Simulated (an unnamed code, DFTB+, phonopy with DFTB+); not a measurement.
# BeC2 (I4/mmm): cheap methods against DFT phonons

Aim: how near do cheap force models come to DFT for the phonons of BeC2 (I4/mmm)?

Calculated with the unnamed code; DFT PBE, scalar-relativistic, plane waves, PAW (first level).

The structure was built from a prototype and need not be the compound's stable phase.

### 1. Starting point

Symmetry: I4/mmm, No. 139, tetragonal system. Conventional cell: a = 2.717 Å, b = 2.717 Å, c = 4.481 Å, α = 90.00°, β = 90.00°, γ = 90.00°. Nearest to Be lie 10 C at 1.85 to 1.96 Å. Nearest to C lie 1 C at 0.78 Å and 5 Be at 1.85 to 1.96 Å. Farther neighbours are not listed.

Structure file:

```cif
data_structure
_symmetry_space_group_name_H-M 'P 1'
_symmetry_Int_Tables_number 1
_cell_length_a 2.9512
_cell_length_b 2.9512
_cell_length_c 2.9512
_cell_angle_alpha 125.192
_cell_angle_beta 125.192
_cell_angle_gamma 81.220
_cell_volume 16.54
loop_
_atom_site_label
_atom_site_type_symbol
_atom_site_fract_x
_atom_site_fract_y
_atom_site_fract_z
_atom_site_occupancy
Be1 Be 0.00000 0.00000 0.00000 1
C2 C 0.58701 0.58701 0.00000 1
C3 C 0.41299 0.41299 0.00000 1
```

### 2. A probe with smearing

A cheap run with smearing and empty bands tells whether the crystal has a gap, which sets the smearing width and the k meshes later on.

input.yaml

```yaml
crystal:
  lattice:
    - [-1.35834, 1.35834, 2.24045]
    - [1.35834, -1.35834, 2.24045]
    - [1.35834, 1.35834, -2.24045]
  atoms:
    - { symbol: Be, position: [0.0, 0.0, 0.0] }
    - { symbol: C, position: [0.587008, 0.587008, 0.0] }
    - { symbol: C, position: [0.412992, 0.412992, 0.0] }
kpoints:
  mp_grid: { grid: [10, 10, 10] }
hamiltonian:
  xc: pbe
scf:
  occupations: { method: gaussian, width: 0.1 }
output:
  forces: true
  stress: true
  eigenvalues: true
```

Launch:

```
> dft run input.yaml --threads 2 --pin off --max-ram 5120MiB --backend cpu --events-out ev --progress --plain --runs-dir out
```

Numbers of over 12 decimals in the logs are rounded to 6 here.

Output:

```text
Engine: dft, x86_64-unknown-linux-gnu
Pseudopotentials: kind: paw
Pseudopotential: Be, paw, valence charge 2, recommended cutoff 420 eV (normal), Be.paw
Pseudopotential: C, paw, valence charge 4, recommended cutoff 420 eV (normal), C.paw
Functional definition: PBE
  parameter kappa = 0.804
  parameter beta = 0.066725
  exchange = pbe_x(kappa = kappa, mu = beta*pi^2/3)
  correlation = pbe_c(beta = beta)
Crystal: 3 atoms, lattice volume = 16.535 Å³
Basis set: ecut = 420 eV, 323 PW (Γ), exchange–correlation on 40×40×40 points (8 copies of the dense FFT grid, shifted against one another)
Bands: 9, of which v1, the nominal top of the filled ones, is band 5 counted from 1 (4 counted from 0)
Symmetry: 16 space group operations
Space group: I4/mmm (ITA 139), of the structure as read, at distance tolerance 2.5e-5 Å
k-points: 102 of 1000
Non-local potential: Be, projectors of the file, l = 0: 2, l = 1: 2, l = 2: 1
[...]
E_smearing   = -0.000587  (= −TS)
  E_closure    = 0.000000  (closes the sum)
  Σ components = -564.726210   (vs F -564.726210, Δ=0.00e0)
--- Forces (eV/Å), atoms counted from 1 ---
  atom   1  Be     0.00000000     0.00000000    -0.00000000
  atom   2  C      0.00000000    -0.00000000   169.41751066
  atom   3  C     -0.00000000    -0.00000000  -169.41751066
  max |Σ_I F_I| component: 5.68e-14 eV/Å
--- Stress (GPa, compression-positive) ---
       80.318711       0.000000       0.000000
        0.000000      80.318711      -0.000000
        0.000000       0.000000    1286.879075
  P = ⅓ Tr σ = 482.5055 GPa (4825.055 kbar)
--- Band table (eV; the first three rows and the last of 102) ---
  k-point 0: bands = ["-7.2515", "5.6395", "5.8743", "5.8743", "13.1693", "19.8923", "19.8923", "21.1328", "24.6663"]
  k-point 1: bands = ["-7.0238", "4.4338", "5.5441", "7.2177", "12.1947", "18.8150", "20.1167", "22.7292", "22.7687"]
  k-point 2: bands = ["-6.3562", "3.2497", "4.7515", "8.5360", "10.4492", "16.8913", "19.9745", "21.0129", "23.1910"]
  k-point 101: bands = ["-4.8275", "1.1567", "3.9024", "3.9024", "14.4565", "17.0815", "19.1263", "25.3704", "25.3704"]
[key lines of the parts left out:]
SCF converged after 8 iterations
Free energy (F): -564.726210 eV
Fermi energy:    14.231256 eV
```

It took 1.4 s on 2 threads of Intel Xeon Platinum 8259CL at 2.50GHz (Skylake/Cascade Lake), shared host; peak memory 0.32 GiB; 2.4 s of CPU time.

Worked out from the results:

```yaml
pressure: 482.5 GPa
volume_per_atom: 5.512 Å³
gap_on_the_k_mesh: 0 eV
```

No gap opens on this mesh, so smearing is kept; the start stands at 483 GPa.

### 3. Rough relaxation

The start is far from rest, so a first relaxation with loose thresholds takes it most of the way.

input.yaml: that of step 2 with these lines changed.

```diff
@@ -19 +19,6 @@
   eigenvalues: true
+relax:
+  adjacent_minimum: "off"
+  f_tol: 0.05
+  max_steps: 80
+  cell: { stress_tol: 0.5 }
```

Output:

```text
[...]
Crystal: 3 atoms, lattice volume = 16.535 Å³
Basis set: ecut = 420 eV, 323 PW (Γ), exchange–correlation on 40×40×40 points (8 copies of the dense FFT grid, shifted against one another)
Bands: 9, of which v1, the nominal top of the filled ones, is band 5 counted from 1 (4 counted from 0)
Symmetry: 16 space group operations
[...]
k-points: 102 of 1000
[...]
SCF iter   1: F=—  HF=-568.608268 eV  |F-HF|=—  |Δ(HF+E_count)|=         —  Δρ=3.43e-1  dr2=1.18e1  ethr=1.77e-3  ⟨swp⟩=5.2  Hψ=6726  notcnv=0
[...]
SCF iter   8: F=-564.726210 eV  HF=-564.726210 eV  |F-HF|=2.37e-10  |Δ(HF+E_count)|=   1.99e-9  Δρ=2.34e-6  dr2=4.63e-10  ethr=3.24e-10  ⟨swp⟩=2.0  Hψ=3066  notcnv=0
SCF 1 converged in 8 iterations: F = -564.726210 eV  dr2 = 4.63e-10
[...]
--- Forces (eV/Å), atoms counted from 1 ---
  atom   1  Be    -0.00000000     0.00000000     0.00000000
  atom   2  C      0.00000000    -0.00000000     0.02666692
  atom   3  C      0.00000000    -0.00000000    -0.02666692
  max |Σ_I F_I| component: 8.88e-16 eV/Å
--- Stress (GPa, compression-positive) ---
        0.163504       0.000000       0.000000
        0.000000       0.163504       0.000000
       -0.000000       0.000000       0.329277
  P = ⅓ Tr σ = 0.2188 GPa (2.188 kbar)
--- Band table (eV; the first three rows and the last of 102) ---
[...]
--- Relaxed structure (16 steps of the walk, 15 accepted, 3 SCFs on fresh bases) ---
  F+E_penalty+E_count = -592.18469428 eV   max|allowed force component| = 2.667e-2 eV/Å   (the final SCF, on the basis selected at the relaxed cell)
  cell:  # Å, volume = 34.7116 Å³
    - [-1.937446, 1.937446, 2.311829]
    - [1.937446, -1.937446, 2.311829]
    - [1.937446, 1.937446, -2.311829]
  atoms:
    - { symbol: Be, position: [-4.218183372461774e-18, -4.218183372461774e-18, 0] }
    - { symbol: C, position: [0.634642, 0.634642, 0] }
    - { symbol: C, position: [0.365358, 0.365358, 0] }
[key lines of the parts left out:]
SCF converged after 6 iterations
Free energy (F): -592.184694 eV
Fermi energy:    3.983036 eV
```

Wall time 26 s (2 threads); peak memory 0.38 GiB.

Relaxation path:

```tsv
step	energy less that of the first step (eV)	largest force component (eV/Å)	pressure (GPa)	volume (Å³)
1	0.0000	169.4175	482.51	16.54
2	-25.0478	4.9127	95.59	17.10
3	-25.5893	3.0924	69.45	18.20
4	-26.2778	0.3369	32.40	20.44
5	-26.6249	1.0820	14.38	22.43
6	-26.8488	1.4276	5.94	24.21
7	-26.9693	0.3164	3.76	25.88
8	-26.9778	0.0039	0.42	26.79
9	-26.9778	0.0090	-0.07	26.82
10*	-27.2708	0.1546	7.56	26.82
11	-27.3670	0.1278	3.62	28.92
12	-27.4077	0.1505	0.98	31.07
13	-27.4112	0.0497	0.16	32.40
14*	-27.4474	0.0708	0.92	32.40
15	-27.4527	0.0042	0.31	33.71
16	-27.4492	0.5827	0.46	34.39
17	-27.4527	0.0153	0.11	34.12
18	-27.4516	0.0306	0.17	34.71
19*	-27.4585	0.0267	0.22	34.71
```

Relaxation steps marked * repeat the geometry before them on a plane-wave basis chosen anew for their cell, so energy and pressure can jump there. Relaxation step 16 was tried and not accepted.

Forces are held to the 16 operations that the run works with; a distortion that breaks them can't arise in this run.

```tsv
cell as run	before	after	change
a (Å)	2.951	3.585	+21.5 %
b (Å)	2.951	3.585	+21.5 %
c (Å)	2.951	3.585	+21.5 %
α (°)	125.19	114.57	-8.5 %
β (°)	125.19	114.57	-8.5 %
γ (°)	81.22	99.69	+22.7 %
volume (Å³/atom)	5.51	11.57	+109.9 %
```

The atoms that moved most (Å, as changes of fractional coordinates times the final cell):

```tsv
atom	dx	dy	dz	length
C3	0.000	0.000	-0.220	0.220
C2	0.000	0.000	0.220	0.220
```

The relaxed structure:

```cif
data_structure
_symmetry_space_group_name_H-M 'P 1'
_symmetry_Int_Tables_number 1
_cell_length_a 3.5850
_cell_length_b 3.5850
_cell_length_c 3.5850
_cell_angle_alpha 114.573
_cell_angle_beta 114.573
_cell_angle_gamma 99.688
_cell_volume 34.71
loop_
_atom_site_label
_atom_site_type_symbol
_atom_site_fract_x
_atom_site_fract_y
_atom_site_fract_z
_atom_site_occupancy
Be1 Be 0.00000 0.00000 0.00000 1
C2 C 0.63464 0.63464 0.00000 1
C3 C 0.36536 0.36536 0.00000 1
```

Worked out from the results:

```yaml
pressure: 0.2188 GPa
gap_on_the_k_mesh: 2.886 eV
volume_per_atom: 11.57 Å³
```

### 4. Relaxing the cell and atoms

Harmonic phonons need atoms free of forces, and the cell at zero pressure is wanted, so the reference level first brings cell and atoms to rest.

input.yaml

```yaml
crystal:
  lattice:
    - [-1.9374463713, 1.9374463713, 2.3118289265]
    - [1.9374463713, -1.9374463713, 2.3118289265]
    - [1.9374463713, 1.9374463713, -2.3118289265]
  atoms:
    - { symbol: Be, position: [0.0, 0.0, 0.0] }
    - { symbol: C, position: [0.6346422288, 0.6346422288, 0.0] }
    - { symbol: C, position: [0.3653577712, 0.3653577712, 0.0] }
kpoints:
  mp_grid: { grid: [8, 8, 8] }
hamiltonian:
  xc: pbe
scf:
  occupations: { method: gaussian, width: 0.02 }
output:
  forces: true
  stress: true
  eigenvalues: true
  write_density: true
  write_potential: true
  elf: true
  volumetric_format: npy
relax:
  adjacent_minimum: "off"
  f_tol: 0.005
  max_steps: 80
  cell: { stress_tol: 0.05 }
```

Output:

```text
[...]
Crystal: 3 atoms, lattice volume = 34.712 Å³
Basis set: ecut = 420 eV, 659 PW (Γ), exchange–correlation on 48×48×48 points (8 copies of the dense FFT grid, shifted against one another)
Bands: 9, of which v1, the nominal top of the filled ones, is band 5 counted from 1 (4 counted from 0)
Symmetry: 16 space group operations
[...]
k-points: 59 of 512
[...]
SCF iter   1: F=—  HF=-592.181097 eV  |F-HF|=—  |Δ(HF+E_count)|=         —  Δρ=3.77e-3  dr2=3.62e-3  ethr=1.77e-3  ⟨swp⟩=6.2  Hψ=4011  notcnv=0
[...]
SCF iter   6: F=-592.184689 eV  HF=-592.184689 eV  |F-HF|=7.40e-9  |Δ(HF+E_count)|=   5.52e-8  Δρ=6.81e-6  dr2=1.37e-8  ethr=1.00e-9  ⟨swp⟩=7.7  Hψ=2611  notcnv=0
SCF 1 converged in 6 iterations: F = -592.184689 eV  dr2 = 1.37e-8
[...]
relax step   1: F+E_penalty+E_count = -592.18468881 eV  Δ(F+E_penalty+E_count) = +0.000e0 eV  max|allowed force component| = 2.703e-2 eV/Å  Δτ_max = 0.0000 Å  P = +0.218 GPa  Ω = 34.712 Å³  (6 SCF iters, dr2 threshold 1.00e-7 eV, accepted)
[...]
relax step   2: F+E_penalty+E_count = -592.18450930 eV  Δ(F+E_penalty+E_count) = +1.795e-4 eV  max|allowed force component| = 1.206e-4 eV/Å  Δτ_max = 0.0001 Å  P = +0.014 GPa  Ω = 34.865 Å³  energy of the carried Pulay correction = -2.879e-4 eV  (6 SCF iters, dr2 threshold 2.94e-7 eV, accepted)
[...]
relax step   4: F+E_penalty+E_count = -592.18426004 eV  Δ(F+E_penalty+E_count) = +4.591e-5 eV  max|allowed force component| = 1.505e-3 eV/Å  Δτ_max = 0.0001 Å  P = -0.019 GPa  Ω = 35.018 Å³  energy of the carried Pulay correction = -5.749e-4 eV  (6 SCF iters, accepted)
[...]
relax step   5: F+E_penalty+E_count = -592.18484263 eV  Δ(F+E_penalty+E_count) = -5.826e-4 eV  max|allowed force component| = 1.203e-3 eV/Å  Δτ_max = 0.0000 Å  P = +0.009 GPa  Ω = 35.018 Å³  stress off target by 4.66e-2 GPa  SCF on the basis re-selected at this cell (its energy is not comparable with the rows above)  (8 SCF iters)
[...]
SCF converged after 8 iterations
Free energy (F): -592.184843 eV
[...]
Internal energy: -592.184843 eV  (E = F + TS)
E sigma→0 (E₀):  -592.184843 eV
Fermi energy:    3.895332 eV
[...]
--- Forces (eV/Å), atoms counted from 1 ---
  atom   1  Be     0.00000000     0.00000000    -0.00000000
  atom   2  C      0.00000000    -0.00000000     0.00120257
  atom   3  C     -0.00000000     0.00000000    -0.00120257
  max |Σ_I F_I| component: 3.33e-16 eV/Å
--- Stress (GPa, compression-positive) ---
        0.036499       0.000000      -0.000000
        0.000000       0.036499      -0.000000
        0.000000      -0.000000      -0.046602
  P = ⅓ Tr σ = 0.0088 GPa (0.088 kbar)
--- Band table (eV; the first three rows and the last of 59) ---
[...]
--- Relaxed structure (4 steps of the walk, 4 accepted, 1 SCFs on fresh bases) ---
[...]
cell:  # Å, volume = 35.0184 Å³
    - [-1.946109, 1.946109, 2.311545]
    - [1.946109, -1.946109, 2.311545]
    - [1.946109, 1.946109, -2.311545]
  atoms:
    - { symbol: Be, position: [0, 0, 0] }
    - { symbol: C, position: [0.634680, 0.634680, 0] }
    - { symbol: C, position: [0.365320, 0.365320, 0] }
```

Run time: 6.2 s. Hardware: 2 threads; peak memory 0.36 GiB.

Step by step:

```tsv
step	energy less that of the first step (eV)	largest force component (eV/Å)	pressure (GPa)	volume (Å³)
1	0.0000	0.0270	0.22	34.71
2	0.0002	0.0001	0.01	34.86
3	0.0004	0.0151	-0.03	34.99
4	0.0004	0.0015	-0.02	35.02
5*	-0.0002	0.0012	0.01	35.02
```

Relaxation steps marked * repeat the geometry before them on a plane-wave basis chosen anew for their cell, so energy and pressure can jump there.

The run keeps the 16 symmetry operations that it works with, so distortions that break them were not tested.

```tsv
conventional cell, symmetrised	before	after	change
a (Å)	3.875	3.892	+0.4 %
b (Å)	3.875	3.892	+0.4 %
c (Å)	4.624	4.623	-0.0 %
volume (Å³/atom)	11.57	11.67	+0.9 %
```

The relaxed structure:

```xyz
3
Lattice="-1.9461 1.9461 2.3115 1.9461 -1.9461 2.3115 1.9461 1.9461 -2.3115" Properties=species:S:1:pos:R:3 pbc="T T T"
Be    0.0000    0.0000    0.0000
C     0.0000    0.0000    2.9342
C     0.0000    0.0000    1.6889
```

Numbers from this step:

```
pressure          : 0.008799 GPa
gap on the k-mesh : 2.878 eV
volume per atom   : 11.67 Å³
```

### 5. Tight relaxation

Linear response wants forces and stress near zero, so the relaxation is tightened. Mesh or smearing change with it, which can move the cell a little.

input.yaml

```yaml
crystal:
  lattice:
    - [-1.946108618, 1.946108618, 2.3115448548]
    - [1.946108618, -1.946108618, 2.3115448548]
    - [1.946108618, 1.946108618, -2.3115448548]
  atoms:
    - { symbol: Be, position: [0.0, 0.0, 0.0] }
    - { symbol: C, position: [0.6346803116, 0.6346803116, 0.0] }
    - { symbol: C, position: [0.3653196884, 0.3653196884, 0.0] }
kpoints:
  mp_grid: { grid: [8, 8, 8] }
hamiltonian:
  xc: pbe
scf:
  occupations: { method: fixed }
output:
  forces: true
  stress: true
  eigenvalues: true
relax:
  adjacent_minimum: "off"
  f_tol: 0.001
  max_steps: 60
  cell: { stress_tol: 0.01 }
```

Output:

```text
[...]
Crystal: 3 atoms, lattice volume = 35.018 Å³
Basis set: ecut = 420 eV, 659 PW (Γ), exchange–correlation on 50×50×50 points (8 copies of the dense FFT grid, shifted against one another)
Bands: 9, of which v1, the nominal top of the filled ones, is band 5 counted from 1 (4 counted from 0)
Symmetry: 16 space group operations
[...]
k-points: 59 of 512
[...]
SCF iter   1: F=—  HF=-592.181157 eV  |F-HF|=—  |Δ(HF+E_count)|=         —  Δρ=3.69e-3  dr2=3.51e-3  ethr=1.77e-3  ⟨swp⟩=5.0  Hψ=3394  notcnv=0  defer=107
[...]
SCF iter   6: F=-592.184843 eV  HF=-592.184843 eV  |F-HF|=4.38e-9  |Δ(HF+E_count)|=   1.54e-7  Δρ=8.55e-6  dr2=1.58e-8  ethr=1.00e-9  ⟨swp⟩=6.9  Hψ=2850  notcnv=0
SCF 1 converged in 6 iterations: F = -592.184843 eV  dr2 = 1.58e-8
[...]
relax step   1: F+E_penalty+E_count = -592.18484262 eV  Δ(F+E_penalty+E_count) = +0.000e0 eV  max|allowed force component| = 1.381e-3 eV/Å  Δτ_max = 0.0000 Å  P = +0.008 GPa  Ω = 35.018 Å³  (6 SCF iters, dr2 threshold 1.00e-7 eV, accepted)
[...]
relax step   2: F+E_penalty+E_count = -592.18479432 eV  Δ(F+E_penalty+E_count) = +4.830e-5 eV  max|allowed force component| = 2.152e-4 eV/Å  Δτ_max = 0.0000 Å  P = -0.005 GPa  Ω = 35.046 Å³  energy of the carried Pulay correction = -5.290e-5 eV  (4 SCF iters, dr2 threshold 2.97e-9 eV, accepted)
[...]
relax step   5: F+E_penalty+E_count = -592.18471797 eV  Δ(F+E_penalty+E_count) = +3.990e-5 eV  max|allowed force component| = 2.869e-3 eV/Å  Δτ_max = 0.0000 Å  P = -0.006 GPa  Ω = 35.088 Å³  energy of the carried Pulay correction = -1.324e-4 eV  (6 SCF iters, dr2 threshold 9.14e-11 eV, accepted)
[...]
relax step   9: F+E_penalty+E_count = -592.18486327 eV  Δ(F+E_penalty+E_count) = -8.537e-5 eV  max|allowed force component| = 1.235e-4 eV/Å  Δτ_max = 0.0000 Å  P = +0.003 GPa  Ω = 35.117 Å³  stress off target by 4.50e-3 GPa  SCF on the basis re-selected at this cell (its energy is not comparable with the rows above)  (5 SCF iters)
[...]
SCF converged after 5 iterations
Free energy (F): -592.184863 eV
[...]
Internal energy: -592.184863 eV  (E = F + TS)
E sigma→0 (E₀):  -592.184863 eV
Fermi energy:    2.427691 eV
[...]
--- Forces (eV/Å), atoms counted from 1 ---
  atom   1  Be     0.00000000     0.00000000    -0.00000000
  atom   2  C      0.00000000     0.00000000     0.00012353
  atom   3  C     -0.00000000     0.00000000    -0.00012353
  max |Σ_I F_I| component: 1.39e-16 eV/Å
--- Stress (GPa, compression-positive) ---
        0.004503       0.000000      -0.000000
        0.000000       0.004503      -0.000000
       -0.000000       0.000000       0.001049
  P = ⅓ Tr σ = 0.0034 GPa (0.034 kbar)
--- Band table (eV; the first three rows and the last of 59) ---
[...]
--- Relaxed structure (7 steps of the walk, 6 accepted, 2 SCFs on fresh bases) ---
[...]
cell:  # Å, volume = 35.1174 Å³
    - [-1.949103, 1.949103, 2.310964]
    - [1.949103, -1.949103, 2.310964]
    - [1.949103, 1.949103, -2.310964]
  atoms:
    - { symbol: Be, position: [0, 0, 0] }
    - { symbol: C, position: [0.634703, 0.634703, 0] }
    - { symbol: C, position: [0.365297, 0.365297, 0] }
```

It took 7.6 s on 2 threads; peak memory 0.36 GiB; 14 s of CPU time.

The steps of the relaxation:

```tsv
step	energy less that of the first step (eV)	largest force component (eV/Å)	pressure (GPa)	volume (Å³)
1	0.0000	0.0014	0.01	35.02
2	0.0000	0.0002	0.00	35.05
3	0.0001	0.0092	0.05	35.08
4	0.0001	0.0012	0.01	35.07
5	0.0001	0.0029	-0.01	35.09
6	0.0001	0.0000	0.00	35.09
7*	0.0000	0.0001	0.01	35.09
8	0.0001	0.0001	0.00	35.12
9*	0.0000	0.0001	0.00	35.12
```

Relaxation steps marked * repeat the geometry before them on a plane-wave basis chosen anew for their cell, so energy and pressure can jump there. Relaxation step 3 was tried and not accepted.

Forces are held to the 16 operations that the run works with; a distortion that breaks them can't arise in this run.

```tsv
conventional cell, symmetrised	before	after	change
a (Å)	3.892	3.898	+0.2 %
b (Å)	3.892	3.898	+0.2 %
c (Å)	4.623	4.622	-0.0 %
volume (Å³/atom)	11.67	11.71	+0.3 %
```

The relaxed structure:

```xyz
3
Lattice="-1.9491 1.9491 2.3110 1.9491 -1.9491 2.3110 1.9491 1.9491 -2.3110" Properties=species:S:1:pos:R:3 pbc="T T T"
Be    0.0000    0.0000    0.0000
C     0.0000    0.0000    2.9336
C     0.0000    0.0000    1.6884
```

Worked out from the results:

| Property | Result |
| --- | --- |
| pressure | 0.003352 GPa |
| gap on the k-mesh | 2.876 eV |
| volume per atom | 11.71 Å³ |

The pressure is down to 0.003 GPa. A gap of 2.9 eV has opened in the relaxed cell.

[end of part 1 of 4]

[Host names and launcher messages were left out of these logs when they were recorded.]

[Logs are printed without paths, hosts, clocks, repeated set-up lines and the standing remarks that a program may print on its own settings, such as how far it seeks lower states.]

[Hosts, paths, dates, database ids (printed as entryN), source tags and the programs' standing remarks are cut or masked in the printed files.]
